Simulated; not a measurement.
## SrO (model cell, started as zinc blende): from the cell to its phonons

Wanted: vibrations and spectra of SrO (model cell, started as zinc blende); the cell is already relaxed. After the zone centre comes a 4×4×4 q mesh on a 8×8×8 k mesh.

Main program and level: unnamed code; DFT PBEsol, scalar-relativistic, plane waves, PAW; PAW set soft_1.

The structure was built from a prototype and need not be the compound's stable phase.

**1. The starting structure**

Symmetry: F-43m, No. 216, cubic system. Conventional cell: a = 5.539 Å, b = 5.539 Å, c = 5.539 Å, α = 90.00°, β = 90.00°, γ = 90.00°. Nearest to Sr lie 4 O at 2.40 Å. Nearest to O lie 4 Sr at 2.40 Å. Farther neighbours and most contacts between anions are not listed.

**2. Zone-centre response**

The cell comes from relaxations at this level that are not shown. The zone centre comes first: it holds the modes that light can see, as far as symmetry allows. The response to a homogeneous field gives the Born charges and the dielectric tensor, and its change with displacement the Raman tensors.

Contents of input.yaml:

```yaml
crystal:
  lattice:
    - [0.0, 2.7695061379, 2.7695061379]
    - [2.7695061379, 0.0, 2.7695061379]
    - [2.7695061379, 2.7695061379, 0.0]
  atoms:
    - { symbol: Sr, position: [0.0, 0.0, 0.0] }
    - { symbol: O, position: [0.25, 0.25, 0.25] }
kpoints:
  mp_grid: { grid: [8, 8, 8] }
hamiltonian:
  xc: pbesol
  pseudopotentials: { kind: paw, paw: { folder: soft_1 }, xc_functional: pbe }
scf:
  occupations: { method: fixed }
output:
  eigenvalues: true
phonons:
  method: dfpt
  dielectric: true
  rigid_motions: translations
  raman: true
```

On the command line:

```
dft run input.yaml --threads 4 --pin off --max-ram 10240MiB --backend cpu --events-out ev --progress --plain --runs-dir out
```

Numbers of over 12 decimals in the logs are rounded to 6 here.

What it wrote:

```text
Engine: dft, x86_64-unknown-linux-gnu
Pseudopotentials: kind: paw
Pseudopotential: Sr, paw, valence charge 10, recommended cutoff 420 eV (normal), soft_1/Sr.paw
Pseudopotential: O, paw, valence charge 6, recommended cutoff 420 eV (normal), soft_1/O.paw
Functional definition: PBEsol
  exchange = pbesol_x
  correlation = pbesol_c
Crystal: 2 atoms, lattice volume = 42.485 Å³
Basis set: ecut = 420 eV, 869 PW (Γ), exchange–correlation on 54×54×54 points (8 copies of the dense FFT grid, shifted against one another)
Bands: 12, of which v1, the nominal top of the filled ones, is band 8 counted from 1 (7 counted from 0)
Symmetry: 24 space group operations
k-points: 95 of 512 (irreducible under 4 space group operations, time reversal used)
Non-local potential: Sr, projectors of the file, l = 0: 3, l = 1: 2, l = 2: 2
Non-local potential: O, projectors of the file, l = 0: 2, l = 1: 2, l = 2: 1
PAW form: soft (Blöchl's): semilocal exchange-correlation on the pseudo side does not see the compensation charge
PAW frozen core: Sr, regenerated for the run's functional, and the local potential with it (the file was generated under x = pbe(κ = 0.804, μ = 0.219515), c = pbe(β = 0.066725))
PAW frozen core: O, regenerated for the run's functional, and the local potential with it (the file was generated under x = pbe(κ = 0.804, μ = 0.219515), c = pbe(β = 0.066725))
PAW one-centre angular grid: Sr, 110 points (default); XC on 64 Gauss nodes
PAW one-centre angular grid: O, 110 points (default); XC on 64 Gauss nodes
Initial density: superposition of atomic densities (chi_scale 0.1, normalization cell, long waves kept (reshape's long-wave potential 0.00 eV rms))
Initial wavefunctions: pseudopotential atomic-orbital guess
Functional: x = pbesol(κ = 0.804, μ = 0.123457), c = pbesol(β = 0.046)
SCF iter   1: F=—  HF=-4056.312471 eV  |F-HF|=—  |Δ(HF+E_count)|=         —  Δρ=7.26e-2  dr2=2.08e0  ethr=3.10e-3  ⟨swp⟩=6.9  Hψ=7543  notcnv=0  defer=141
preconditioner: auto → none  [insulator: Δε(μ)=1.948 eV  Ē_g=15.535 eV  n_scr=14 (ndim 8)  ℏωp=21.3 eV  f_vac=0.000  ε∞_Penn≈2.9]
SCF iter   2: F=—  HF=-4056.019376 eV  |F-HF|=—  |Δ(HF+E_count)|=   2.93e-1  Δρ=5.21e-2  dr2=1.37e0  ethr=3.10e-3  ⟨swp⟩=2.9  Hψ=3081  notcnv=0  defer=173
SCF iter   3: F=—  HF=-4055.770329 eV  |F-HF|=—  |Δ(HF+E_count)|=   2.49e-1  Δρ=2.23e-2  dr2=1.51e-1  ethr=3.10e-3  ⟨swp⟩=2.0  Hψ=1846  notcnv=0  defer=147
SCF iter   4: F=—  HF=-4055.765439 eV  |F-HF|=—  |Δ(HF+E_count)|=   4.89e-3  Δρ=5.49e-3  dr2=1.15e-2  ethr=9.43e-4  ⟨swp⟩=2.1  Hψ=1712  notcnv=0  defer=179
SCF iter   5: F=—  HF=-4055.771161 eV  |F-HF|=—  |Δ(HF+E_count)|=   5.72e-3  Δρ=8.59e-4  dr2=2.39e-4  ethr=7.20e-5  ⟨swp⟩=3.0  Hψ=2004  notcnv=0  defer=181
SCF iter   6: F=—  HF=-4055.771464 eV  |F-HF|=—  |Δ(HF+E_count)|=   3.03e-4  Δρ=9.08e-5  dr2=2.56e-6  ethr=1.49e-6  ⟨swp⟩=3.6  Hψ=2145  notcnv=0  defer=183
SCF iter   7: F=—  HF=-4055.771472 eV  |F-HF|=—  |Δ(HF+E_count)|=   7.31e-6  Δρ=1.61e-5  dr2=7.50e-8  ethr=1.60e-8  ⟨swp⟩=2.2  Hψ=1824  notcnv=0  defer=57
SCF iter   8: F=—  HF=-4055.771473 eV  |F-HF|=—  |Δ(HF+E_count)|=   1.27e-6  Δρ=2.50e-6  dr2=1.43e-9  ethr=4.69e-10  ⟨swp⟩=2.0  Hψ=1859  notcnv=0  defer=13
SCF iter   9: F=-4055.771473 eV  HF=-4055.771473 eV  |F-HF|=2.27e-12  |Δ(HF+E_count)|=   3.15e-9  Δρ=2.27e-7  dr2=2.00e-11  ethr=1.00e-12  ⟨swp⟩=11.8  Hψ=9654  notcnv=0
SCF 1 converged in 9 iterations: F = -4055.771473 eV  dr2 = 2.00e-11
  greatest PAW one-centre occupation: 0.987 electrons in one spin orbital (limit 2), on the Sr atom at site 0 (counted from 0), in its partial waves of l = 0
DFPT response loops at Γ: preconditioner auto → none (the input reference at scf.mixing.eps_inf says where Resta's filter doesn't serve); β = 0.50; Broyden in place of MSR1
── the response to a field inside a basis, on 8×8×8 k-points: an SCF that follows is theirs, and a resumed run solves both again ──
Bands: 9, of which v1, the nominal top of the filled ones, is band 8 counted from 1 (7 counted from 0)
k-points: 60 of 512 (irreducible under 6 space group operations, time reversal used)
Initial density: handed on by an earlier stage of this run
Initial wavefunctions: pseudopotential atomic-orbital guess (no wavefunctions were taken with the density)
Eigensolver: Dense (60 Hₖ)
SCF iter   1: F=—  HF=-4055.771576 eV  |F-HF|=—  |Δ(HF+E_count)|=         —  Δρ=2.70e-4  dr2=5.19e-6  ethr=1.00e-1
preconditioner: auto → none  [insulator: Δε(μ)=2.618 eV  Ē_g=13.061 eV  n_scr=14 (ndim 8)  ℏωp=21.3 eV  f_vac=0.063  ε∞_Penn≈3.7]
SCF iter   2: F=—  HF=-4055.771578 eV  |F-HF|=—  |Δ(HF+E_count)|=   1.85e-6  Δρ=1.26e-4  dr2=3.31e-6  ethr=3.25e-8
SCF iter   3: F=—  HF=-4055.771579 eV  |F-HF|=—  |Δ(HF+E_count)|=   6.69e-7  Δρ=1.02e-4  dr2=2.40e-6  ethr=2.07e-8
SCF iter   4: F=—  HF=-4055.771578 eV  |F-HF|=—  |Δ(HF+E_count)|=   2.69e-7  Δρ=8.09e-6  dr2=1.03e-8  ethr=1.50e-8
SCF iter   5: F=-4055.771578 eV  HF=-4055.771578 eV  |F-HF|=9.55e-12  |Δ(HF+E_count)|=   5.63e-9  Δρ=4.49e-7  dr2=5.66e-11  ethr=6.45e-11
SCF 1 converged in 5 iterations: F = -4055.771578 eV  dr2 = 5.66e-11
DFPT response loops at Γ: mixed as the last ones told, above
DFPT response loops at Γ: mixed as the last ones told, above
DFPT response loops at Γ: mixed as the last ones told, above
SCF converged after 9 iterations
Free energy (F): -4055.771473 eV
Harris-Foulkes:  -4055.771473 eV  (|F-HF|=2.27e-12)
Internal energy: -4055.771473 eV  (E = F + TS)
E sigma→0 (E₀):  -4055.771473 eV
Fermi energy:    5.283144 eV
--- Per-component energies (eV) ---
  E_band       = -96.585197
  E_kinetic    = 403.350244
  E_local      = -1083.083109  (includes V_loc(G=0)·N_el)
  E_nonlocal   = 286.857710
  E_hartree    = 315.028365
  E_xc         = -246.085431
  E_vxc        = -248.227853  (∫ρ·V_xc dr)
  E_paw        = -2796.420070  (= ΣΔE_a)
  E_vpaw       = -85.539578  (= ΣTr[D̂ρ^β])
  E_aug_tail   = 0.000738  (compensation charges beyond the density's cutoff)
  E_ewald      = -935.589556
  E_core_change = 0.169636  (= ΣΔE_core)
  E_smearing   = -0.000000  (= −TS)
  E_closure    = -0.000000  (closes the sum)
  Σ components = -4055.771473   (vs F -4055.771473, Δ=0.00e0)
--- Band table (eV; the first three rows and the last of 95) ---
  k-point 0: bands = [... 4 lower, -8.5714, 4.3744, 4.3744, 4.3744, 7.7372, 13.4436, 13.4436, 14.7821]
  k-point 1: bands = [... 4 lower, -8.2686, 4.2712, 4.4306, 4.4306, 8.2644, 13.1034, 13.1034, 14.4207]
  k-point 2: bands = [... 4 lower, -7.8705, 4.2363, 4.5571, 4.5571, 9.3485, 12.7941, 12.7941, 13.6977]
  k-point 94: bands = [... 4 lower, -7.0825, 4.5437, 4.5645, 5.2831, 9.8251, 10.9428, 13.9475, 15.0337]
--- Phonons (Γ-DFPT): 2 representative perturbations + reference, on 95 of 512 k-points (Σ response iterations 6) ---
  k mesh reduced under 4 symmetry operations, with k and −k counted as one. Each operation leaves every solved perturbation unchanged. A smaller set is not considered because the run solves the response to a homogeneous field
  ASR residual: 2.415e-4 → 0.000e0 eV/Å²; symmetrization residual: 8.825e-7 eV/Å²
  ASR residual per site (eV/Å²): 2.41e-4 1.62e-4
  Γ frequencies (cm⁻¹): 0.00 0.00 0.00 325.85 325.85 325.85
  ε∞ (high-frequency dielectric tensor):
        3.427890     0.000000     0.000000
       -0.000000     3.427890    -0.000000
        0.000000    -0.000000     3.427890
  ε⁰ (static dielectric tensor: ions relaxed, cell fixed):
        7.082411     0.000000    -0.000000
       -0.000000     7.082411     0.000000
       -0.000000     0.000000     7.082411
  ε⁰ − ε∞ (ionic part):
        3.654520     0.000000    -0.000000
        0.000000     3.654520     0.000000
       -0.000000     0.000000     3.654520
  softest optical mode at Γ: 325.85 cm⁻¹; the repairs (sum rule, projections) moved no ω² at Γ by more than (1.69 cm⁻¹)²
  Born effective charges Z* (e; rows j = field, columns β = displacement):
    site 0:
         2.12900   -0.00000   -0.00000
         0.00000    2.12900   -0.00000
        -0.00000   -0.00000    2.12900
    site 1:
        -2.12900    0.00000    0.00000
        -0.00000   -2.12900    0.00000
         0.00000    0.00000   -2.12900
  Z* charge neutrality: 3.880e-5 e pre-enforcement
  k-mesh period / interband length: 31.3 Å / 1.36 Å = 23.05 at k = (0.0000, 0.0000, 0.0000), direct gap 3.363 eV — 14 or more, which is no proof of convergence
  Raman tensors (in the event stream and the table raman_tensors.tsv): an entry may err by 6.2e-3 Å², one of the second-order susceptibility by 7.2e-2 pm/V (basis, points and sum rule); their sum over the sites missed zero by 1.755e-5 Å² ahead of its enforcement
  optical modes at Γ without the LO–TO term, one row a degenerate level:
      ω (cm⁻¹)  modes    IR ((D/Å)²/amu)  static Raman (Å⁴/amu)  depolarisation
        325.85      3            23.1887                24.5754           0.750
  optical modes at Γ + LO–TO along q̂ = [1.0000, 0.0000, 0.0000]:
      ω (cm⁻¹)  modes    IR ((D/Å)²/amu)  static Raman (Å⁴/amu)  depolarisation
        325.85      2            15.4591                16.3836           0.750
        468.38      1             7.7296                 9.6224           0.750
  optical modes at Γ + LO–TO along q̂ = [0.0000, 1.0000, 0.0000]:
      ω (cm⁻¹)  modes    IR ((D/Å)²/amu)  static Raman (Å⁴/amu)  depolarisation
        325.85      2            15.4591                16.3836           0.750
        468.38      1             7.7296                 9.6224           0.750
  optical modes at Γ + LO–TO along q̂ = [0.0000, 0.0000, 1.0000]:
      ω (cm⁻¹)  modes    IR ((D/Å)²/amu)  static Raman (Å⁴/amu)  depolarisation
        325.85      2            15.4591                16.3836           0.750
        468.38      1             7.7296                 9.6224           0.750
```

Wall time 23 s (4 threads of AMD EPYC 9R14 (Zen 4), shared host); peak memory 0.69 GiB; 83 s of CPU time.

Numbers from this step:

```
gap on the k-mesh                                       : 2.454 eV
volume per atom                                         : 21.24 Å³
sum-rule residual before enforcement                    : 2.41e-4 eV/Å²
miss of the charge sum rule                             : 3.88e-5 e
point group                                             : -43m
highest optical mode at the zone centre (no LO-TO term) : 325.9 cm⁻¹
lowest optical zone-centre mode                         : 325.9 cm⁻¹
mean high-frequency dielectric constant                 : 3.428
largest Born charge (third of the trace)                : 2.129 e
mean static dielectric constant                         : 7.082
top of the zone-centre spectrum with the field          : 468.4 cm⁻¹
```

Without the LO-TO term. Patterns of degenerate modes are one choice out of their space. Modes at Γ, with each element's share of the kinetic energy:

| mode | frequency (cm⁻¹) | symmetry | Sr % | O % |
| --- | --- | --- | --- | --- |
| 1 | 0.0 | acoustic | 85 | 15 |
| 2 | 0.0 | acoustic | 85 | 15 |
| 3 | 0.0 | acoustic | 85 | 15 |
| 4 | 325.9 | T2 | 15 | 85 |
| 5 | 325.9 | T2 | 15 | 85 |
| 6 | 325.9 | T2 | 15 | 85 |

Displacements in mode 6 (325.9 cm⁻¹), the largest set to 1:
```
Sr1  0.00 -0.18  0.00
O2   0.00  1.00  0.00
```

Optical modes at the zone centre, without and with the macroscopic field of the longitudinal modes; each column is sorted by frequency, so a row need not hold one and the same mode. Modes with and without the field, by row:

| rank among optical modes | no field (cm⁻¹) | q along (1, 0, 0) (cm⁻¹) |
| --- | --- | --- |
| 1 | 325.9 | 325.9 |
| 2 | 325.9 | 325.9 |
| 3 | 325.9 | 468.4 |

Born charge (rows field, columns displacement) (e), principal values of the symmetric part by kind of site:

| atom | atoms with these values | low | middle | high | mean |
| --- | --- | --- | --- | --- | --- |
| Sr1 | 1 | 2.13 | 2.13 | 2.13 | 2.13 |
| O2 | 1 | -2.13 | -2.13 | -2.13 | -2.13 |

In full for Sr1:

```
2.13 0.00 0.00
0.00 2.13 0.00
0.00 0.00 2.13
```

High-frequency dielectric tensor:

```
3.43 0.00 0.00
0.00 3.43 0.00
0.00 0.00 3.43
```

Static dielectric tensor (ions relaxed, fixed cell):

```
7.08 0.00 0.00
0.00 7.08 0.00
0.00 0.00 7.08
```

Transverse modes. Lines of the infrared spectrum (strongest = 100):

| position (cm⁻¹) | label | relative intensity |
| --- | --- | --- |
| 326 | T2 | 100 |

Activity x (w_L - w)^4 (n + 1)/w, 532 nm, 300 K; modes without the macroscopic field alone. Raman lines, with heights relative to the strongest:

| position (cm⁻¹) | label | relative intensity |
| --- | --- | --- |
| 326 | T2 | 100 |

Static second-order susceptibility (pm/V), twice the coefficient d of second-harmonic generation. Second order susceptibility, by row:

| field along | xx | yy | zz | yz | xz | xy |
| --- | --- | --- | --- | --- | --- | --- |
| x | 0 | 0 | 0 | 26.76 | 0 | 0 |
| y | 0 | 0 | 0 | 0 | 26.76 | 0 |
| z | 0 | 0 | 0 | 0 | 0 | 26.76 |

Before it was imposed, the acoustic sum rule was missed by 2.4e-4 eV/Å² and the charge sum rule by 3.9e-5 e. Small misses are needed for a sound result but don't prove that mesh and cutoff are converged. The lowest optical mode is real, 326 cm⁻¹.

[end of part 1 of 2]

[Logs are printed without paths, hosts, clocks, repeated set-up lines and the standing remarks that a program may print on its own settings, such as how far it seeks lower states.]

[Hosts, paths, dates, database ids (printed as entryN), source tags and the programs' standing remarks are cut or masked in the printed files.]
